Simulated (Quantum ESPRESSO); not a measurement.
# H on fcc sites of Al(111), stepped through the coverage, part 2 of 8

Wanted: a table for H on fcc sites of Al(111) against the coverage, and what can be fitted to it.

Quantum ESPRESSO 7.5; plane-wave DFT, PBE, GBRV ultrasoft pseudopotentials.

So far. Step 2 (Relaxing cell and ions of the reference):  The last row is no step: it is a fresh SCF in the final cell with a new plane-wave basis, +0 meV from the row before.

## Step 4: Relaxation with pw.x of the reference

The free molecule gives the reference for adsorption energies.

System of this step: H₂ molecule in a box. The cell holds 2 atoms: 2 H. Cell: a = 11.000 Å, b = 11.500 Å, c = 13.000 Å, α = 90.0°, β = 90.0°, γ = 90.0°. Vacuum lies along a, b and c.

ref.gas.in reads:

```
&control
  prefix = 'ref.gas'
  outdir = './out'
  pseudo_dir = './pseudo'
  nstep = 40
  forc_conv_thr = 0.001
  calculation = 'relax'
/
&system
  ibrav = 0
  nat = 2
  ntyp = 1
  ecutwfc = 40
  ecutrho = 200
  occupations = 'smearing'
  smearing = 'gaussian'
  degauss = 0.002
/
&electrons
  conv_thr = 1e-07
  mixing_beta = 0.4
  electron_maxstep = 120
/
&ions
/
ATOMIC_SPECIES
  H   1.0080  h_pbe_v1.4.uspp.F.UPF
CELL_PARAMETERS angstrom
  11.00000000000000 0.00000000000000 0.00000000000000
  0.00000000000000 11.50000000000000 0.00000000000000
  0.00000000000000 0.00000000000000 13.00000000000000
ATOMIC_POSITIONS crystal
  H   0.500000000000 0.500000000000 0.471153846154
  H   0.500000000000 0.500000000000 0.528846153846
K_POINTS automatic
  1 1 1 0 0 0
```

The run is started by

```bash
OMP_NUM_THREADS=1 mpirun -n 4 pw.x -nk 1 -in ref.gas.in > ref.gas.out
```

Log:

```text
[banner, memory and clock lines left out]
Program PWSCF v.7.5 starts

          URL

     Message from routine setup:
     using ibrav=0 with symmetry is DISCOURAGED, use correct ibrav instead

     bravais-lattice index     =            0
     lattice parameter (alat)  =      20.7870  a.u.
     unit-cell volume          =   11097.6361 (a.u.)^3
     number of atoms/cell      =            2
     number of atomic types    =            1
     number of electrons       =         2.00
     number of Kohn-Sham states=            5
     kinetic-energy cutoff     =      40.0000  Ry
     charge density cutoff     =     200.0000  Ry
     scf convergence threshold =      1.0E-07
     mixing beta               =       0.4000
     number of iterations used =            8  plain     mixing
     energy convergence thresh.=      1.0E-04
     force convergence thresh. =      1.0E-03
     Exchange-correlation=  SLA  PW   PBX  PBC
                           (   1   4   3   4   0   0   0)
     nstep                     =           40

     celldm(1)=  20.786987  celldm(2)=   0.000000  celldm(3)=   0.000000
     celldm(4)=   0.000000  celldm(5)=   0.000000  celldm(6)=   0.000000

     crystal axes: (cart. coord. in units of alat)
               a(1) = (   1.000000   0.000000   0.000000 )
               a(2) = (   0.000000   1.045455   0.000000 )
               a(3) = (   0.000000   0.000000   1.181818 )

     reciprocal axes: (cart. coord. in units 2 pi/alat)
               b(1) = (  1.000000  0.000000  0.000000 )
               b(2) = (  0.000000  0.956522  0.000000 )
               b(3) = (  0.000000  0.000000  0.846154 )

     PseudoPot. # 1 for H  read from file:
     ./pseudo/h_pbe_v1.4.uspp.F.UPF
     Pseudo is Ultrasoft, Zval =  1.0
     Generated by new atomic code, or converted to UPF format
     Using radial grid of  615 points,  2 beta functions with:
                l(1) =   0
                l(2) =   0
     Q(r) pseudized with  8 coefficients,  rinner =    0.700

     atomic species   valence    mass     pseudopotential
     H                 1.00     1.00800     H ( 1.00)

      8 Sym. Ops., with inversion, found

   Cartesian axes

     site n.     atom                  positions (alat units)
         1        H      tau(   1) = (   0.5000000   0.5227273   0.5568182  )
         2        H      tau(   2) = (   0.5000000   0.5227273   0.6250000  )

     number of k points=     1  Gaussian smearing, width (Ry)=  0.0020
                       cart. coord. in units 2pi/alat
        k(    1) = (   0.0000000   0.0000000   0.0000000), wk =   2.0000000

     Dense  grid:   530123 G-vectors     FFT dimensions: (  96, 100, 120)

     Smooth grid:   379275 G-vectors     FFT dimensions: (  90,  90, 100)

     Initial potential from superposition of free atoms

     starting charge       2.0000, renormalised to       2.0000

     negative rho (up, down):  3.734E-04 0.000E+00
     Starting wfcs are    2 randomized atomic wfcs +    3 random wfcs

     per-process dynamical memory:    63.6 Mb

     Self-consistent Calculation

     iteration #  1     ecut=    40.00 Ry     beta= 0.40
     Davidson diagonalization with overlap
     ethr =  1.00E-02,  avg # of iterations =  7.0

     negative rho (up, down):  6.838E-04 0.000E+00

     total energy              =      -2.33999186 Ry
     estimated scf accuracy    <       0.11152629 Ry

     iteration #  2     ecut=    40.00 Ry     beta= 0.40
     Davidson diagonalization with overlap
     ethr =  5.58E-03,  avg # of iterations =  1.0

     negative rho (up, down):  9.464E-04 0.000E+00

     total energy              =      -2.32677907 Ry
     estimated scf accuracy    <       0.02748881 Ry

     iteration #  3     ecut=    40.00 Ry     beta= 0.40
     Davidson diagonalization with overlap
     ethr =  1.37E-03,  avg # of iterations =  2.0

     negative rho (up, down):  1.041E-03 0.000E+00

     total energy              =      -2.33004889 Ry
     estimated scf accuracy    <       0.00009296 Ry

     iteration #  4     ecut=    40.00 Ry     beta= 0.40
     Davidson diagonalization with overlap
     c_bands:  3 eigenvalues not converged
     ethr =  4.65E-06,  avg # of iterations = 20.0

     negative rho (up, down):  1.119E-03 0.000E+00

     total energy              =      -2.33004747 Ry
     estimated scf accuracy    <       0.00007176 Ry

     iteration #  5     ecut=    40.00 Ry     beta= 0.40
     Davidson diagonalization with overlap
     ethr =  3.59E-06,  avg # of iterations = 20.0

     negative rho (up, down):  1.155E-03 0.000E+00

     total energy              =      -2.33005438 Ry
     estimated scf accuracy    <       0.00000029 Ry

     iteration #  6     ecut=    40.00 Ry     beta= 0.40
     Davidson diagonalization with overlap
     ethr =  1.44E-08,  avg # of iterations =  2.0

     negative rho (up, down):  1.200E-03 0.000E+00

     End of self-consistent calculation

          k = 0.0000 0.0000 0.0000 ( 47391 PWs)   bands (ev):

   -10.3230  -0.2770   0.1842   0.6293   0.6783

     the Fermi energy is    -4.8223 ev

!    total energy              =      -2.33005444 Ry
     estimated scf accuracy    <          7.2E-09 Ry
     smearing contrib. (-TS)   =      -0.00000000 Ry
     internal energy E=F+TS    =      -2.33005444 Ry

     The total energy is F=E-TS. E is the sum of the following terms:
     one-electron contribution =      -3.97247437 Ry
     hartree contribution      =       2.10913271 Ry
     xc contribution           =      -1.37340567 Ry
     ewald contribution        =       0.90669289 Ry

     convergence has been achieved in   6 iterations

     Forces acting on atoms (cartesian axes, Ry/au):

     atom    1 type  1   force =     0.00000000    0.00000000   -0.01660554
     atom    2 type  1   force =     0.00000000    0.00000000    0.01660554

     Total force =     0.023484     Total SCF correction =     0.000009

     BFGS Geometry Optimization
     Energy error            =      5.5E-04 Ry
     Gradient error          =      1.7E-02 Ry/Bohr

     number of scf cycles    =   1
     number of bfgs steps    =   0

     energy             new  =      -2.3300544435 Ry

     new trust radius        =       0.0166055397 bohr
     new conv_thr            =       0.0000001000 Ry

ATOMIC_POSITIONS (crystal)
H                0.5000000000        0.5000000000        0.4704779021
H                0.5000000000        0.5000000000        0.5295220979

     XML data file
     NEW-OLD atomic charge density approx. for the potential

     negative rho (up, down):  1.194E-03 0.000E+00

     per-process dynamical memory:    70.8 Mb

     Self-consistent Calculation

     iteration #  1     ecut=    40.00 Ry     beta= 0.40
     Davidson diagonalization with overlap
     ethr =  1.00E-06,  avg # of iterations =  4.0

     negative rho (up, down):  1.182E-03 0.000E+00

     total energy              =      -2.33019094 Ry
     estimated scf accuracy    <       0.00008009 Ry

     iteration #  2     ecut=    40.00 Ry     beta= 0.40
     Davidson diagonalization with overlap
     ethr =  4.00E-06,  avg # of iterations =  1.0

     negative rho (up, down):  1.176E-03 0.000E+00

     total energy              =      -2.33018607 Ry
     estimated scf accuracy    <       0.00001846 Ry

     iteration #  3     ecut=    40.00 Ry     beta= 0.40
     Davidson diagonalization with overlap
     ethr =  9.23E-07,  avg # of iterations =  1.0

     negative rho (up, down):  1.175E-03 0.000E+00

     total energy              =      -2.33018809 Ry
     estimated scf accuracy    <       0.00000016 Ry

     iteration #  4     ecut=    40.00 Ry     beta= 0.40
     Davidson diagonalization with overlap
     ethr =  8.21E-09,  avg # of iterations =  2.0

     negative rho (up, down):  1.172E-03 0.000E+00

     End of self-consistent calculation

          k = 0.0000 0.0000 0.0000 ( 47391 PWs)   bands (ev):

   -10.2394  -0.2785   0.1438   0.6279   0.6726

     the Fermi energy is    -4.7834 ev

!    total energy              =      -2.33018811 Ry
     estimated scf accuracy    <          2.7E-09 Ry
     smearing contrib. (-TS)   =      -0.00000000 Ry
     internal energy E=F+TS    =      -2.33018811 Ry

     The total energy is F=E-TS. E is the sum of the following terms:
     one-electron contribution =      -3.92802217 Ry
     hartree contribution      =       2.08614329 Ry
     xc contribution           =      -1.36271333 Ry
     ewald contribution        =       0.87440410 Ry

     convergence has been achieved in   4 iterations

     Forces acting on atoms (cartesian axes, Ry/au):

     atom    1 type  1   force =     0.00000000    0.00000000    0.00809649
     atom    2 type  1   force =     0.00000000    0.00000000   -0.00809649

     Total force =     0.011450     Total SCF correction =     0.000016
     Energy error            =      1.3E-04 Ry
     Gradient error          =      8.1E-03 Ry/Bohr

     number of scf cycles    =   2
     number of bfgs steps    =   1

     energy             old  =      -2.3300544435 Ry
     energy             new  =      -2.3301881103 Ry

     CASE: energy            _new < energy            _old

     new trust radius        =       0.0054427345 bohr
     new conv_thr            =       0.0000000013 Ry

ATOMIC_POSITIONS (crystal)
H                0.5000000000        0.5000000000        0.4706994537
H                0.5000000000        0.5000000000        0.5293005463

     XML data file
     NEW-OLD atomic charge density approx. for the potential

     negative rho (up, down):  1.173E-03 0.000E+00

     per-process dynamical memory:    70.8 Mb

     Self-consistent Calculation

     iteration #  1     ecut=    40.00 Ry     beta= 0.40
     Davidson diagonalization with overlap
     ethr =  1.00E-06,  avg # of iterations =  2.0

     negative rho (up, down):  1.177E-03 0.000E+00

     total energy              =      -2.33023454 Ry
     estimated scf accuracy    <       0.00000808 Ry

     iteration #  2     ecut=    40.00 Ry     beta= 0.40
     Davidson diagonalization with overlap
     ethr =  4.04E-07,  avg # of iterations =  1.0

     negative rho (up, down):  1.179E-03 0.000E+00

     total energy              =      -2.33023380 Ry
     estimated scf accuracy    <       0.00000211 Ry

     iteration #  3     ecut=    40.00 Ry     beta= 0.40
     Davidson diagonalization with overlap
     ethr =  1.06E-07,  avg # of iterations =  2.0

     negative rho (up, down):  1.180E-03 0.000E+00

     total energy              =      -2.33023411 Ry
     estimated scf accuracy    <       0.00000003 Ry

     iteration #  4     ecut=    40.00 Ry     beta= 0.40
     Davidson diagonalization with overlap
     ethr =  1.36E-09,  avg # of iterations =  2.0

     negative rho (up, down):  1.181E-03 0.000E+00

     total energy              =      -2.33023409 Ry
     estimated scf accuracy    <       0.00000006 Ry

     iteration #  5     ecut=    40.00 Ry     beta= 0.40
     Davidson diagonalization with overlap
     ethr =  1.36E-09,  avg # of iterations =  2.0

     negative rho (up, down):  1.182E-03 0.000E+00

     End of self-consistent calculation

          k = 0.0000 0.0000 0.0000 ( 47391 PWs)   bands (ev):

   -10.2668  -0.2786   0.1570   0.6272   0.6738

     the Fermi energy is    -4.7965 ev

!    total energy              =      -2.33023409 Ry
     estimated scf accuracy    <          2.5E-11 Ry
     smearing contrib. (-TS)   =      -0.00000000 Ry
     internal energy E=F+TS    =      -2.33023409 Ry

     The total energy is F=E-TS. E is the sum of the following terms:
     one-electron contribution =      -3.94250108 Ry
     hartree contribution      =       2.09364151 Ry
     xc contribution           =      -1.36619750 Ry
     ewald contribution        =       0.88482298 Ry

     convergence has been achieved in   5 iterations

     Forces acting on atoms (cartesian axes, Ry/au):

     atom    1 type  1   force =     0.00000000    0.00000000    0.00031024
     atom    2 type  1   force =     0.00000000    0.00000000   -0.00031024

     Total force =     0.000439     Total SCF correction =     0.000001
     Energy error            =      4.6E-05 Ry
     Gradient error          =      3.1E-04 Ry/Bohr

     bfgs converged in   3 scf cycles and   2 bfgs steps
     (criteria: energy <  1.0E-04 Ry, force <  1.0E-03 Ry/Bohr)

     End of BFGS Geometry Optimization

     Final energy             =      -2.3302340863 Ry

     File ./out/ref.gas.bfgs deleted, as requested
Begin final coordinates

ATOMIC_POSITIONS (crystal)
H                0.5000000000        0.5000000000        0.4706994537
H                0.5000000000        0.5000000000        0.5293005463
End final coordinates

     XML data file, charge density, pseudopotentials, collected wavefunctions

                                        0.00s GPU  (      85 calls)
```

Wall time 5.5 s (4 MPI ranks of Arm Neoverse V1, shared host); peak memory 0.54 GiB.

Relaxation path:

```
step  energy less that of the first step (eV)  largest force (eV/Å)
   1                                   0.0000                0.4269
   2                                  -0.0018                0.2082
   3                                  -0.0024                0.0080
```

The relaxed structure:

```xyz
2
Lattice="11.0000 0.0000 0.0000 0.0000 11.5000 0.0000 0.0000 0.0000 13.0000" Properties=species:S:1:pos:R:3
H     5.5000    5.7500    6.1191
H     5.5000    5.7500    6.8809
```

The relaxation lowers the energy by 1 meV an atom.

Read from the output:

```
free energy  : -31.70 eV
Fermi energy : -4.796 eV
```

(Part 2 of 8 ends here.)

[Logs are printed without paths, hosts, clocks, repeated set-up lines and the standing remarks that a program may print on its own settings, such as how far it seeks lower states.]

[Hosts, paths, dates, database ids (printed as entryN), source tags and the programs' standing remarks are cut or masked in the printed files.]

[Maps of the electrostatic potential energy from the unnamed code leave out the sawtooth potential of an applied field or a dipole correction, so their vacuum need not be flat; planar profiles and work functions include it.]
